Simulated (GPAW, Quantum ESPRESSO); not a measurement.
**Core-hole calculation of the O K edge in CdH2O2 (P-3m1)**

Do two independent programs agree on the O K edge of CdH2O2 (P-3m1)? The same cell and functional are run with XSpectra and with GPAW.

Calculated with Quantum ESPRESSO 7.5; core-hole supercells, plane-wave PAW LDA (first program; GPAW 26.7.0 follows as the second).

### 1. The structure

It takes space group P-3m1 (No. 164, trigonal). Conventional cell: a = 3.516 Å, b = 3.516 Å, c = 4.643 Å, α = 90.00°, β = 90.00°, γ = 120.00°. Cd has 6 O at 2.32 Å nearest. Nearest to O lie 1 H at 0.97 Å and 3 Cd at 2.32 Å. Nearest to H lie 1 O at 0.97 Å. Farther neighbours and most contacts between anions are not listed.

### 2. Ground state of the crystal (Quantum ESPRESSO)

The ground state comes first: it tells whether the system has a gap, which decides how the excited electron is treated.

Contents of scf.in:

```
&control
   calculation='scf', prefix='x', pseudo_dir='../pp', outdir='tmp', tprnfor=.true.
/
&system
   ibrav=0, nat=5, ntyp=4, nbnd=17
   ecutwfc=50, ecutrho=560
   occupations='smearing', smearing='mv', degauss=0.015
/
&electrons
   conv_thr=5.0e-08, electron_maxstep=120
   mixing_beta=0.5
/
ATOMIC_SPECIES
Cd 1.0 Cd.lda-n-kjpaw.UPF
O3 1.0 O.lda-n-kjpaw.UPF
O 1.0 O.lda-n-kjpaw.UPF
H 1.0 H.lda-n-kjpaw.UPF
CELL_PARAMETERS angstrom
  3.51552596 0.00000000 0.00000000
  -1.75776298 3.04453479 0.00000000
  0.00000000 0.00000000 4.64297929
ATOMIC_POSITIONS crystal
Cd   0.00000000 0.00000000 0.00000000
O3   0.33333333 0.66666667 0.24062800
O    0.66666667 0.33333333 0.75937200
H    0.33333333 0.66666667 0.44903928
H    0.66666667 0.33333333 0.55096072
K_POINTS automatic
9 9 6 0 0 0
```

Contents of Cd.lda-n-kjpaw.ld1.in:

```
&input
   title='Cd', zed=48., rel=1, iswitch=3, dft='PZ',
   config='[Kr] 5s2 5p0.5 4d9.5'
/
&inputp
   file_pseudopw='Cd.lda-n-kjpaw.UPF', author='',
   lpaw=.true.,
   pseudotype=3,
   lloc=-1,
   rcloc=2.4,
   which_augfun='PSQ',
   rmatch_augfun_nc=.true.,
   nlcc=.true.,
   new_core_ps=.true.,
   rcore=1.8,
   tm=.true.,
   lgipaw_reconstruction=.true., use_paw_as_gipaw=.true.
/
6
5S  1  0  2.00  0.00  1.60  2.30  0.0
5S  1  0  0.00  6.00  1.60  2.30  0.0
5P  2  1  0.50  0.00  1.60  2.30  0.0
5P  2  1  0.00  8.00  1.60  2.30  0.0
4D  3  2  9.50  0.00  0.75  1.80  0.0
4D  3  2  0.00  4.30  0.75  1.80  0.0
```

Contents of O.lda-n-kjpaw.ld1.in:

```
&input
   title='O', zed=8., rel=1, iswitch=3, dft='PZ',
   config='[He] 2s2 2p4'
/
&inputp
   file_pseudopw='O.lda-n-kjpaw.UPF', author='',
   lpaw=.true.,
   pseudotype=3,
   lloc=-1,
   rcloc=1.1,
   which_augfun='PSQ',
   rmatch_augfun_nc=.true.,
   nlcc=.true.,
   new_core_ps=.true.,
   rcore=0.7,
   tm=.true.,
   lgipaw_reconstruction=.true., use_paw_as_gipaw=.true.
/
4
2S  1  0  2.00  0.00  1.00  1.30  0.0
2S  1  0  0.00  1.00  1.00  1.30  0.0
2P  2  1  4.00  0.00  0.90  1.35  0.0
2P  2  1  0.00  0.05  0.90  1.35  0.0
```

Contents of H.lda-n-kjpaw.ld1.in:

```
&input
   title='H', zed=1., rel=1, iswitch=3, dft='PZ',
   config='1s1 2p-2'
/
&inputp
   file_pseudopw='H.lda-n-kjpaw.UPF', author='',
   lpaw=.true.,
   pseudotype=3,
   lloc=1,
   which_augfun='PSQ',
   rmatch_augfun_nc=.true.,
   tm=.true.,
   lgipaw_reconstruction=.true., use_paw_as_gipaw=.true.
/
3
1S  1  0  1.00  0.00  0.80  1.00  0.0
1S  1  0  0.00  0.05  0.80  1.00  0.0
2P  2  1 -1.00  0.05  0.75  0.75  0.0
```

Command:

```bash
$ OMP_NUM_THREADS=1 mpirun --oversubscribe --bind-to none -np 4 pw.x -nk 4 -in scf.in > scf.out
```

What it wrote:

```text
     [... banner and references ...]
using ibrav=0 with symmetry is DISCOURAGED, use correct ibrav instead

     G-vector sticks info
     --------------------

     Using Slab Decomposition

     bravais-lattice index     =            0
     lattice parameter (alat)  =       6.6434  a.u.
     unit-cell volume          =     335.3549 (a.u.)^3
     number of atoms/cell      =            5
     number of atomic types    =            4
     number of electrons       =        26.00
     number of Kohn-Sham states=           17
     kinetic-energy cutoff     =      50.0000  Ry
     charge density cutoff     =     560.0000  Ry
     scf convergence threshold =      5.0E-08
     mixing beta               =       0.5000
     number of iterations used =            8  plain     mixing
     Exchange-correlation= SLA  PZ   NOGX NOGC
                           (   1   1   0   0   0   0   0)

     celldm(1)=   6.643381  celldm(2)=   0.000000  celldm(3)=   0.000000
     celldm(4)=   0.000000  celldm(5)=   0.000000  celldm(6)=   0.000000

     crystal axes: (cart. coord. in units of alat)
               a(1) = (   1.000000   0.000000   0.000000 )
               a(2) = (  -0.500000   0.866025   0.000000 )
               a(3) = (   0.000000   0.000000   1.320707 )

     reciprocal axes: (cart. coord. in units 2 pi/alat)
               b(1) = (  1.000000  0.577350 -0.000000 )
               b(2) = (  0.000000  1.154701  0.000000 )
               b(3) = (  0.000000 -0.000000  0.757170 )

     PseudoPot. #1 for Cd:     Pseudo is Projector augmented-wave + core cor, Zval = 12.0

     ../pp/O.lda-n-kjpaw.UPF
     Pseudo is Projector augmented-wave + core cor, Zval =  6.0
     Shape of augmentation charge: PSQ
     Using radial grid of 1095 points,  4 beta functions with:
                l(1) =   0
                l(2) =   0
                l(3) =   1
                l(4) =   1
     Q(r) pseudized with 0 coefficients

     ../pp/O.lda-n-kjpaw.UPF
     Pseudo is Projector augmented-wave + core cor, Zval =  6.0
     Shape of augmentation charge: PSQ
     Using radial grid of 1095 points,  4 beta functions with:
                l(1) =   0
                l(2) =   0
                l(3) =   1
                l(4) =   1
     Q(r) pseudized with 0 coefficients

     ../pp/H.lda-n-kjpaw.UPF
     Pseudo is Projector augmented-wave, Zval =  1.0
     Shape of augmentation charge: PSQ
     Using radial grid of  929 points,  2 beta functions with:
                l(1) =   0
                l(2) =   0
     Q(r) pseudized with 0 coefficients

     atomic species   valence    mass     pseudopotential
     Cd               12.00     1.00000     Cd( 1.00)
     O3                6.00     1.00000     O ( 1.00)
     O                 6.00     1.00000     O ( 1.00)
     H                 1.00     1.00000     H ( 1.00)

      6 Sym. Ops. (no inversion) found

   Cartesian axes

     site n.     atom                  positions (alat units)
         1        Cd     tau(   1) = (   0.0000000   0.0000000   0.0000000  )
         2        O3     tau(   2) = (  -0.0000000   0.5773503   0.3177991  )
         3        O      tau(   3) = (   0.5000000   0.2886751   1.0029078  )
         4        H      tau(   4) = (  -0.0000000   0.5773503   0.5930493  )
         5        H      tau(   5) = (   0.5000000   0.2886751   0.7276576  )

     number of k points=    62  Marzari-Vanderbilt smearing, width (Ry)=  0.0150
                       cart. coord. in units 2pi/alat
        k(    1) = (   0.0000000   0.0000000   0.0000000), wk =   0.0041152
        k(    2) = (   0.0000000   0.0000000   0.1261950), wk =   0.0082305
        k(    3) = (   0.0000000   0.0000000   0.2523901), wk =   0.0082305
        k(    4) = (   0.0000000   0.0000000  -0.3785851), wk =   0.0041152
        k(    5) = (   0.0000000   0.1283001   0.0000000), wk =   0.0246914
[...]
k = 0.0000 0.0000 0.0000 (  2017 PWs)   bands (ev):

   -13.8644 -12.8026  -3.1730  -1.9168  -1.9168  -1.1465  -1.1465  -0.4423
     0.2978   3.3768   3.3768   4.1070   4.1070   5.9878  10.4727  14.2612
    17.1069

          k = 0.0000 0.0000 0.1262 (  2012 PWs)   bands (ev):

   -13.8056 -12.8760  -3.0611  -1.9127  -1.9127  -1.1492  -1.1492  -0.4612
     0.0704   3.3010   3.3010   4.1922   4.1922   6.3836  10.3773  14.1361
    17.0848

          k = 0.0000 0.0000 0.2524 (  2018 PWs)   bands (ev):

   -13.6478 -13.0626  -2.7931  -1.9047  -1.9047  -1.1543  -1.1543  -0.5723
[...]
16.9154

          k = 0.0000 0.0000-0.3786 (  2012 PWs)   bands (ev):

[...]
17.0546

          k = 0.0000 0.1283 0.0000 (  2009 PWs)   bands (ev):

[...]
16.0216

          k = 0.0000 0.1283 0.1262 (  2012 PWs)   bands (ev):

[...]
k = 0.0000 0.1283-0.3786 (  1998 PWs)   bands (ev):

[...]
k = 0.0000 0.2566-0.3786 (  1998 PWs)   bands (ev):

[...]
k = 0.0000 0.3849-0.3786 (  2010 PWs)   bands (ev):

[...]
k = 0.0000 0.5132-0.3786 (  1998 PWs)   bands (ev):

[...]
k = 0.2222 0.3849-0.3786 (  2004 PWs)   bands (ev):

[...]
k = 0.2222 0.5132-0.3786 (  2000 PWs)   bands (ev):

[...]
k = 0.3333 0.5774 0.0000 (  2016 PWs)   bands (ev):

[...]
k = 0.3333 0.5774 0.1262 (  2004 PWs)   bands (ev):

[...]
k = 0.3333 0.5774 0.2524 (  1989 PWs)   bands (ev):

[...]
k = 0.3333 0.5774-0.3786 (  1998 PWs)   bands (ev):

[...]
k = 0.0000-0.1283 0.1262 (  2012 PWs)   bands (ev):

[...]
k = 0.0000-0.1283 0.2524 (  2017 PWs)   bands (ev):

[...]
k = 0.0000-0.2566 0.1262 (  2015 PWs)   bands (ev):

[...]
k = 0.0000-0.2566 0.2524 (  2003 PWs)   bands (ev):

[...]
k = 0.0000-0.3849 0.1262 (  2010 PWs)   bands (ev):

[...]
k = 0.0000-0.3849 0.2524 (  2007 PWs)   bands (ev):

[...]
k = 0.0000-0.5132 0.1262 (  1992 PWs)   bands (ev):

[...]
k = 0.0000-0.5132 0.2524 (  2004 PWs)   bands (ev):

[...]
k =-0.1111-0.3208 0.1262 (  2004 PWs)   bands (ev):

[...]
k =-0.1111-0.3208 0.2524 (  2014 PWs)   bands (ev):

[...]
k =-0.1111-0.4491 0.1262 (  1993 PWs)   bands (ev):

[...]
k =-0.1111-0.4491 0.2524 (  2004 PWs)   bands (ev):

[...]
14.2267

          k =-0.2222-0.5132 0.1262 (  1995 PWs)   bands (ev):

[...]
0.5641   0.9215   2.3243   2.9766   3.5380  10.9085  11.6730  13.0795
    13.6652

          k =-0.2222-0.5132 0.2524 (  1998 PWs)   bands (ev):

   -13.2437 -13.1147  -2.3663  -1.9791  -1.5690  -1.4718  -1.1069  -0.3930
     0.3737   1.1725   2.2417   3.2022   3.6581  10.9939  11.7152  13.0968
    13.5577

     the Fermi energy is     5.3623 ev

!    total energy              =    -455.52558860 Ry
     total all-electron energy =    -11480.940735 Ry
     estimated scf accuracy    <       0.00000002 Ry
     smearing contrib. (-TS)   =       0.00000000 Ry
     internal energy E=F+TS    =    -455.52558860 Ry

     The total energy is F=E-TS. E is the sum of the following terms:
     one-electron contribution =     -54.07335918 Ry
     hartree contribution      =      47.69133133 Ry
     xc contribution           =     -38.69393706 Ry
     ewald contribution        =    -117.13149762 Ry
     one-center paw contrib.   =    -293.31812607 Ry

     convergence has been achieved in  11 iterations

     Forces acting on atoms (cartesian axes, Ry/au):

     atom    1 type  1   force =     0.00000000    0.00000000    0.00000774
     atom    2 type  2   force =     0.00000000   -0.00000000   -0.03920652
     atom    3 type  3   force =     0.00000000    0.00000000    0.03919732
     atom    4 type  4   force =     0.00000000    0.00000000    0.02901025
     atom    5 type  4   force =     0.00000000    0.00000000   -0.02900879

     Total force =     0.068969     Total SCF correction =     0.000540

     XML data file, charge density, pseudopotentials, collected wavefunctions

=------------------------------------------------------------------------------=
   JOB DONE.
=------------------------------------------------------------------------------=
```

Run time: 12 s. Hardware: 4 MPI ranks of Arm Neoverse V2, shared host; peak memory 0.16 GiB; 47 s of CPU time.

Absorbing atoms carry a label of their own (element plus a letter or digit), as the spectrum program needs them as separate species.

The mesh shows a gap of 1.54 eV, so the hole is first treated in a charged cell, without the excited electron.

### 3. Spectrum without a core hole, O atom 2 (Quantum ESPRESSO)

This cheap baseline ignores the attraction of the hole: it shows the absorber's empty states as they are in the ground state.

The absorber has 1 H at 0.97 Å and 3 Cd at 2.32 Å (distorted tetrahedral, site symmetry 3m).

Contents of xspectra.in:

```
&input_xspectra
   calculation='xanes_dipole', edge='K'
   prefix='x', outdir='tmp', xiabs=2, xe0=5.2167
   xonly_plot=.false., x_save_file='xanes.sav'
   xniter=3000, xcheck_conv=20, xerror=0.005
   xcoordcrys=.false., xepsilon(1)=1, xepsilon(2)=0, xepsilon(3)=0
/
&plot
   xnepoint=413, xemin=-10, xemax=45, terminator=.true., cut_occ_states=.true.
   xgamma=0.4
/
&pseudos
   filecore='../O.wfc'
/
&cut_occ
   cut_desmooth=0.1, cut_stepl=0.05, cut_stepu=0.05, cut_ierror=1e-5
/
7 7 5 0 0 0
```

Command:

```bash
$ OMP_NUM_THREADS=1 mpirun --oversubscribe --bind-to none -np 4 xspectra.x -nk 4 -in xspectra.in > xspectra.out
```

What it wrote:

```text
     [... banner and references ...]
Reading input_file

     calculation: xanes_dipole

     xepsilon  [cartesian coordinates]:   1.000000   0.000000   0.000000

     xonly_plot: FALSE
        => complete calculation: Lanczos + spectrum plot

     filecore (core-wavefunction file): ../O.wfc

     main plot parameters:
        cut_occ_states: TRUE
        gamma_mode:  constant
        -> using xgamma [eV]:  0.40
        xemin [eV]: -10.00
        xemax [eV]:  45.00
        xnepoint:  413
        xe0 [eV]:   5.216700 (energy zero read in input file)

[...]
Results of STEP 1 successfully written in x_save_file
     x_save_file name:
     ->  xanes.sav
     x_save_file version:  2

     ... End STEP 1 ...

     ... Begin STEP 2 ...

     The spectrum is calculated using the following parameters:
        xe0 [eV]:    5.2167
        the occupied states are elimintate from the spectrum
        xemin [eV]: -10.00
        xemax [eV]:  45.00
        xnepoint:  413
        constant broadening parameter [eV]:    0.400
        Core level energy [eV]:  -543.1
         (from electron binding energy of neutral atoms in X-ray data booklet)

     Cross-section successfully written in xanes.dat

     ... End STEP 2 ...

                                END JOB XSpectra
```

It took 35 s on 4 MPI ranks; peak memory 0.13 GiB.

The O K spectrum, O atom 2, no core hole (energy from the lowest empty level; intensity scaled to a mean of 1 over the first 20 eV; the points at xe0, where the cut of filled states can leave a spike, are interpolated; polarised curves are means over the symmetry-equivalent atoms):

```csv
E (eV),isotropic,ε ⊥ c,ε ∥ c
-2.0,0.04,0.04,0.03
-1.0,0.05,0.05,0.04
0.0,0.08,0.08,0.06
1.0,0.19,0.23,0.12
2.0,0.37,0.42,0.25
3.0,0.67,0.79,0.42
4.0,1.32,1.61,0.74
5.0,1.67,1.98,1.06
6.0,1.41,1.46,1.31
7.0,2.37,2.25,2.59
8.0,1.97,1.44,3.02
9.0,1.30,0.93,2.04
10.0,1.69,0.95,3.17
11.0,1.54,0.99,2.62
12.0,0.95,0.91,1.03
13.0,0.74,0.85,0.51
14.0,0.65,0.78,0.41
15.0,0.40,0.41,0.40
16.0,0.53,0.51,0.56
17.0,0.57,0.54,0.64
18.0,0.61,0.56,0.71
19.0,0.78,0.65,1.03
20.0,0.95,0.76,1.33
21.0,0.96,0.71,1.46
22.0,1.38,1.04,2.04
23.0,1.29,1.28,1.32
24.0,1.02,1.22,0.62
25.0,0.90,1.06,0.58
26.0,1.01,1.21,0.60
27.0,0.84,0.73,1.06
28.0,0.56,0.50,0.69
29.0,0.62,0.59,0.69
30.0,0.70,0.67,0.74
31.0,0.70,0.70,0.68
32.0,0.74,0.72,0.79
```

Main maxima below 24 eV (height): 4.8 eV (1.68), 7.1 eV (2.50), 10.3 eV (1.80), 13.4 eV (0.91), 17.7 eV (0.69) and 22.1 eV (1.39). A K edge sees empty p states on the absorber.

### 4. Another broadening

The final state's lifetime shortens with energy, so measured features broaden above the edge; the saved Lanczos coefficients are redrawn with a width that grows.

Contents of xspectra_plot.in:

```
&input_xspectra
   calculation='xanes_dipole', edge='K'
   prefix='x', outdir='tmp', xiabs=2, xe0=5.2167
   xonly_plot=.true., x_save_file='xanes.sav'
   xniter=3000, xcheck_conv=20, xerror=0.005
   xcoordcrys=.false., xepsilon(1)=1, xepsilon(2)=0, xepsilon(3)=0
/
&plot
   xnepoint=413, xemin=-10, xemax=45, terminator=.true., cut_occ_states=.true.
   gamma_mode='variable', gamma_energy(1)=4, gamma_energy(2)=25, gamma_value(1)=0.3, gamma_value(2)=2.5
/
&pseudos
   filecore='../O.wfc'
/
&cut_occ
   cut_desmooth=0.1, cut_stepl=0.05, cut_stepu=0.05, cut_ierror=1e-5
/
7 7 5 0 0 0
```

Command:

```bash
$ OMP_NUM_THREADS=1 xspectra.x -in xspectra_plot.in > xspectra_plot.out
```

What it wrote:

```text
     [... banner and references ...]
Reading input_file
     -------------------------------------------------------------------------

     calculation: xanes_dipole

     xonly_plot: TRUE
        => only the spectrum plot

     main plot parameters:
        cut_occ_states: TRUE
        gamma_mode:  variable
        -> first, constant up to point ( 4.00, 0.30) [eV]
        -> then, linear up to point (25.00, 2.50) [eV]
        -> finally, constant up to xemax
        xemin [eV]: -10.00
        xemax [eV]:  45.00
        xnepoint:  413
[...]
xemin [eV]: -10.00
        xemax [eV]:  45.00
        xnepoint:  413
        energy-dependent broadening parameter:
         -> first, constant up to point ( 4.00, 0.30) [eV]
         -> then, linear up to point (25.00, 2.50) [eV]
         -> finally, constant up to xemax
        Core level energy [eV]:  -543.1
         (from electron binding energy of neutral atoms in X-ray data booklet)

     Cross-section successfully written in xanes.dat

     -------------------------------------------------------------------------
                                END JOB XSpectra
     -------------------------------------------------------------------------
[key lines of the parts left out:]
Fermi level [eV]:   4.4457
```

Wall time 5.1 s (1 MPI rank); peak memory 0.05 GiB.

With a Lorentzian half width 0.3 eV up to 4 eV, rising linearly to 2.5 eV at 25 eV (counted from xe0, 0.8 eV below the zero used here), the maxima are 4.8 eV (1.62), 7.3 eV (2.04), 10.1 eV (1.47) and 22.2 eV (0.97).

### 5. Reference energy of the supercell (Quantum ESPRESSO)

The photon energy needs a difference of total energies, so the cell and mesh of the coming hole run are first run without a hole.

Contents of scf.in:

```
&control
   calculation='scf', prefix='x', pseudo_dir='../pp', outdir='tmp', tprnfor=.true.
/
&system
   ibrav=0, nat=15, ntyp=3, nbnd=43
   ecutwfc=50, ecutrho=560
   occupations='fixed'
/
&electrons
   conv_thr=1.5e-07, electron_maxstep=120
   mixing_beta=0.5
/
ATOMIC_SPECIES
Cd 1.0 Cd.lda-n-kjpaw.UPF
O 1.0 O.lda-n-kjpaw.UPF
H 1.0 H.lda-n-kjpaw.UPF
CELL_PARAMETERS angstrom
  -3.51552596 0.00000000 4.64297929
  1.75776298 3.04453479 4.64297929
  -1.75776298 3.04453479 -4.64297929
ATOMIC_POSITIONS crystal
Cd   0.00000000 0.00000000 0.00000000
Cd   0.33333333 0.33333333 0.66666667
Cd   0.66666667 0.66666667 0.33333333
O    0.08020933 0.41354267 0.25312400
O    0.41354267 0.74687600 0.91979067
O    0.74687600 0.08020933 0.58645733
O    0.91979067 0.58645733 0.74687600
O    0.25312400 0.91979067 0.41354267
O    0.58645733 0.25312400 0.08020933
H    0.14967976 0.48301309 0.18365357
H    0.48301309 0.81634643 0.85032024
H    0.81634643 0.14967976 0.51698691
H    0.85032024 0.51698691 0.81634643
H    0.18365357 0.85032024 0.48301309
H    0.51698691 0.18365357 0.14967976
K_POINTS automatic
4 4 4 0 0 0
```

Command:

```bash
$ OMP_NUM_THREADS=1 mpirun --oversubscribe --bind-to none -np 4 pw.x -nk 4 -in scf.in > scf.out
```

What it wrote:

```text
     [... banner and references ...]
[banner, memory and clock lines left out]
Found identity + (  0.3333  0.3333 -0.3333) symmetry
     This is a supercell, fractional translations are disabled
     using ibrav=0 with symmetry is DISCOURAGED, use correct ibrav instead

     G-vector sticks info

     bravais-lattice index     =            0
     lattice parameter (alat)  =      11.0053  a.u.
     unit-cell volume          =    1006.0646 (a.u.)^3
     number of atoms/cell      =           15
[...]
Forces acting on atoms (cartesian axes, Ry/au):

     atom    1 type  1   force =     0.00000000    0.00000000   -0.00000000
     atom    2 type  1   force =     0.00000000   -0.00000000    0.00000075
     atom    3 type  1   force =    -0.00000000   -0.00000000   -0.00000075
[...]
atom   14 type  3   force =    -0.00000001   -0.00000010   -0.02900849
     atom   15 type  3   force =    -0.00000008    0.00000006   -0.02900849

     Total force =     0.119178     Total SCF correction =     0.001293

     XML data file, charge density, pseudopotentials, collected wavefunctions
[key lines of the parts left out:]
!    total energy              =   -1366.57675574 Ry
convergence has been achieved in  12 iterations
```

Run time: 40 s. Hardware: 4 MPI ranks; peak memory 0.37 GiB; 2.7 min of CPU time.

Reference energy: -468618.469 eV with the cores included.

(Part 1 of 6 ends here.)

[Banner, clock and machine lines of the logs are left out without a mark of their own.]

[Logs are printed without paths, hosts, clocks, repeated set-up lines and the standing remarks that a program may print on its own settings, such as how far it seeks lower states.]

[Hosts, paths, dates, database ids (printed as entryN), source tags and the programs' standing remarks are cut or masked in the printed files.]

[Lists of maxima count a maximum above −3 eV only where it reaches 4 % of the highest in the window and stands out from its surroundings by 2 % of it (1.5 % where it reaches 55 %); shoulders and weaker maxima are passed over, and of the rest the first, up to two pre-edge ones and the few strongest are named.]
